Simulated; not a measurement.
# Changed inputs in constrained RPA: VSe2 (1T sheet), part 2 of 2

Aim: hold the target of a cRPA run on VSe2 (1T sheet) and move one thing at a time.

Constrained RPA on PBE, plane waves, PAW.

So far. Step 5 (Changed: accuracy high): On the V t2g shell, screening brings the on-site interaction from 17.4 eV down to U = 4.61 eV. Step 6 (Changed: smooth pair densities): On the V t2g shell, screening brings the on-site interaction from 17.4 eV down to U = 4.64 eV.

## Step 7: Changed: a wide Fermi-Dirac smearing

The input, input.yaml:

```yaml
crystal:
  lattice:
    - [0.0, -2.3549637, 2.3549637]
    - [2.3549637, 0.0, -2.3549637]
    - [17.15388013, 17.15388013, 17.15388013]
  atoms:
    - { symbol: V, position: [0.0, 0.0, 0.318997104] }
    - { symbol: Se, position: [0.3333333333, 0.6666666667, 0.3721625762] }
    - { symbol: Se, position: [0.6666666667, 0.3333333333, 0.2658316319] }
  periodic: [true, true, false]
kpoints:
  mp_grid: { grid: [12, 12, 1] }
hamiltonian:
  xc: pbe
scf:
  occupations: { method: fermi_dirac, width: 0.5 }
  n_extra_bands: 19
  max_iter: 150
  lower_state_search: "off"
output:
  crpa:
    kmesh: [6, 6, 1]
    target_bands: [v7, c2]
    projections:
      - { species: V, l: d, shell: 3, orbitals: [dxz, dyz, dxy] }
      - { species: Se, l: p, shell: 4 }
```

The run is started by

```
$ dft run input.yaml --threads 8 --pin off --max-ram 14745MiB --backend cpu --events-out ev --progress --plain --runs-dir out
```

Numbers of over 12 decimals in the logs are rounded to 6 here.

Log:

```text
scf.n_extra_bands = 19 over 23 filled bands (N_el = 45.0): the run solves 42 bands
Engine: dft, aarch64-unknown-linux-gnu
Pseudopotentials: kind: paw
Pseudopotential: V, paw, valence charge 13, recommended cutoff 420 eV (normal), V.paw
Pseudopotential: Se, paw, valence charge 16, recommended cutoff 420 eV (normal), Se.paw
Functional definition: PBE
  parameter kappa = 0.804
  parameter beta = 0.066725
[...]
k-point 18: bands = [... 19 lower, -8.3679, -7.7039, -7.7039, -4.1179, -4.0531, -4.0531, -2.4762, -2.4762, ... 15 higher]
  the weakly bound empty levels are not read free of the cell's end (no_gap_told)
Error: cRPA refused: cRPA: band c3 at k-index 0 must be full below output.crpa.target_bands = [v7, c2] or empty above, but its occupation deviates by 1.03e-3 of a full band (tolerance 1e-3). Include the band in the window or, for the tail of a fermi_dirac temperature, lower scf.occupations.width or leave the width out
[key lines of the parts left out:]
SCF converged after 7 iterations
Free energy (F): -13853.510456 eV
Fermi energy:    -5.072154 eV
```

Elapsed: 2.9 s, on 8 threads of Arm Neoverse V2, shared host; peak memory 0.89 GiB.

The self-consistent loop converged; the step after it was not made. The program's words: cRPA refused: cRPA: band c3 at k-index 0 must be full below output.crpa.target_bands = [v7, c2] or empty above, but its occupation deviates by 1.03e-3 of a full band (tolerance 1e-3). Include the band in the window or, for the tail of a fermi_dirac temperature, lower scf.occupations.width or leave the width out

The fault put into this input: a wide Fermi-Dirac smearing.

## Step 8: Changed: strain +3%

The cell differs from the one that the last finished run ended in (a 3.330 → 3.430 Å, b 3.330 → 3.430 Å).

Edit input.yaml of step 7 so:

```diff
@@ -2,4 +2,4 @@
   lattice:
-    - [0.0, -2.3549637, 2.3549637]
-    - [2.3549637, 0.0, -2.3549637]
+    - [0.0, -2.425612611, 2.425612611]
+    - [2.425612611, 0.0, -2.425612611]
     - [17.15388013, 17.15388013, 17.15388013]
@@ -15,3 +15,3 @@
 scf:
-  occupations: { method: fermi_dirac, width: 0.5 }
+  occupations: { method: gaussian, width: 0.08 }
   n_extra_bands: 19
@@ -26 +26,8 @@
       - { species: Se, l: p, shell: 4 }
+  local_orbitals:
+    kmesh: [12, 12, 1]
+    orbitals:
+      - { species: V, l: d, shell: 3, orbitals: [dxz, dyz, dxy] }
+      - { species: Se, l: p, shell: 4 }
+    window: { bands: [v7, c2] }
+    seedname: lo
```

Log:

```text
[...]
Crystal: 3 atoms, lattice volume = 302.780 Å³
Basis set: ecut = 420 eV, 5919 PW (Γ)
Bands: 42, of which v1, the nominal top of the filled ones, is band 23 counted from 1 (22 counted from 0)
Symmetry: 12 space group operations
[...]
k-points: 19 of 144
[...]
screened: U = 4.0085 eV, U' = 3.1435 eV, J = 0.3121 eV
      screened, to within: U = 8.3e-3 eV, U' = 8.3e-3 eV, J = 8.5e-4 eV
      bare: V = 10.6606 eV, V' = 9.0860 eV, J = 0.5013 eV
    Site 2, 4P, 3 of 3 p orbitals (Wannier functions 7, 8, 9; wannier90's mr 1, 2, 3):
      screened: U = 4.0085 eV, U' = 3.1435 eV, J = 0.3121 eV
      screened, to within: U = 8.3e-3 eV, U' = 8.3e-3 eV, J = 8.5e-4 eV
      bare: V = 10.6606 eV, V' = 9.0860 eV, J = 0.5013 eV
[...]
[key lines of the parts left out:]
SCF converged after 6 iterations
Free energy (F): -13852.579114 eV
Fermi energy:    -5.138584 eV
```

The job ended after 3.1 min (8 threads; peak memory 2.9 GiB).

This step gave:

* U: 4.558 eV
* U prime (inter-orbital): 3.552 eV
* J: 0.4972 eV
* bare V: 17.54 eV
* bare J: 0.6366 eV
* stated bound on U: 0.01284 eV
* U over bare V: 0.2598
* electrons in the window: 13.00
* head of the constrained inverse dielectric matrix: 0.6351
* least eigenvalue of the projection's overlap: 0.3597
* target functions: 9
* bands in the sums: 50
* r.m.s. miss of the model bands: 0.001176 eV
* width of the target bands: 6.516 eV
* weight of the projected orbitals in the window: 0.9597

On the V t2g shell, screening brings the on-site interaction from 17.5 eV down to U = 4.56 eV.

## Step 9: Changed: strain -3%

The cell differs from the one that the last finished run ended in (a 3.430 → 3.231 Å, b 3.430 → 3.231 Å).

Edit input.yaml of step 8 so:

```diff
@@ -2,4 +2,4 @@
   lattice:
-    - [0.0, -2.425612611, 2.425612611]
-    - [2.425612611, 0.0, -2.425612611]
+    - [0.0, -2.284314789, 2.284314789]
+    - [2.284314789, 0.0, -2.284314789]
     - [17.15388013, 17.15388013, 17.15388013]
```

Log:

```text
[...]
Crystal: 3 atoms, lattice volume = 268.532 Å³
Basis set: ecut = 420 eV, 5319 PW (Γ)
Bands: 42, of which v1, the nominal top of the filled ones, is band 23 counted from 1 (22 counted from 0)
Symmetry: 12 space group operations
[...]
k-points: 19 of 144
[...]
screened: U = 4.1065 eV, U' = 3.2440 eV, J = 0.3214 eV
      screened, to within: U = 8.6e-3 eV, U' = 8.6e-3 eV, J = 8.9e-4 eV
      bare: V = 10.7707 eV, V' = 9.2233 eV, J = 0.5149 eV
    Site 2, 4P, 3 of 3 p orbitals (Wannier functions 7, 8, 9; wannier90's mr 1, 2, 3):
      screened: U = 4.1065 eV, U' = 3.2440 eV, J = 0.3214 eV
      screened, to within: U = 8.6e-3 eV, U' = 8.6e-3 eV, J = 8.9e-4 eV
      bare: V = 10.7707 eV, V' = 9.2233 eV, J = 0.5149 eV
[...]
[key lines of the parts left out:]
SCF converged after 7 iterations
Free energy (F): -13852.572755 eV
Fermi energy:    -4.986767 eV
```

Wall time 3.1 min (8 threads); peak memory 2.6 GiB; 23 min of CPU time.

Numbers from this step:

```yaml
u: 4.642 eV
u_prime_inter_orbital: 3.665 eV
j: 0.4816 eV
bare_v: 17.18 eV
bare_j: 0.6179 eV
stated_bound_on_u: 0.01228 eV
u_over_bare_v: 0.2702
electrons_in_the_window: 13.00
head_of_the_constrained_inverse_dielectric_matrix: 0.6354
least_eigenvalue_of_the_projection_s_overlap: 0.3234
target_functions: 9
bands_in_the_sums: 50
r_m_s_miss_of_the_model_bands: 0.002055 eV
width_of_the_target_bands: 7.741 eV
weight_of_the_projected_orbitals_in_the_window: 0.9572
```

On the V t2g shell, screening brings the on-site interaction from 17.2 eV down to U = 4.64 eV.

## Step 10: Side by side

Times are wall times on 8 threads of Arm Neoverse V2, shared host, good to a factor of about two.

```tsv
run	bare V (eV)	U (eV)	J (eV)	bound on U (eV)	width (eV)	time
target window	17.38	4.610	0.490	0.0129	7.10	2.9 min
9×9×1 mesh	17.39	4.629	0.491	0.0114	7.10	12 min
3×3×1 mesh	17.40	4.890	0.488	0.0154	7.10	31 s
accuracy high	17.38	4.611	0.490	0.0008	7.10	5.1 min
smooth pair densities	17.38	4.637	0.505	0.0127	7.10	2.7 min
strain +3%	17.54	4.558	0.497	0.0128	6.52	3.1 min
strain -3%	17.18	4.642	0.482	0.0123	7.74	3.1 min
```

## Step 11: Summary of results

- target window: U 4.61 eV, J 0.49 eV
- 9×9×1 mesh: U 4.63 eV, J 0.49 eV
- 3×3×1 mesh: U 4.89 eV, J 0.49 eV
- accuracy high: U 4.61 eV, J 0.49 eV
- smooth pair densities: U 4.64 eV, J 0.51 eV
- strain +3%: U 4.56 eV, J 0.50 eV
- strain -3%: U 4.64 eV, J 0.48 eV

**Reading.** 9×9×1 mesh moves U by +0.02 eV (within the solver's bounds, for the mean over orbitals) at 4.2 times the time. 3×3×1 mesh moves U by +0.28 eV at 0.18 times the time. Accuracy high moves U by +0.002 eV (within the solver's bounds, for the mean over orbitals). Smooth pair densities moves U by +0.03 eV. Strain +3% moves U by −0.05 eV. Strain -3% moves U by +0.03 eV. The printed bound covers the solver alone, not the mesh. The parent state is non-magnetic and the interaction static (zero frequency); U depends on the window and the orbitals, so it belongs to this model alone. A window that holds the anion p bands defines a model with explicit ligands; its U belongs to that model and is not the U of DFT+U.

[Paths, hosts, dates, memory and timing lines, banners, echoed tables and standing remarks are left out of the program output.]

[Logs are printed without paths, hosts, clocks, repeated set-up lines and the standing remarks that a program may print on its own settings, such as how far it seeks lower states.]

[Runs of the session that timed out or met a known fault of the program may be left out.]

[Hosts, paths, dates, database ids (printed as entryN), source tags and the programs' standing remarks are cut or masked in the printed files.]
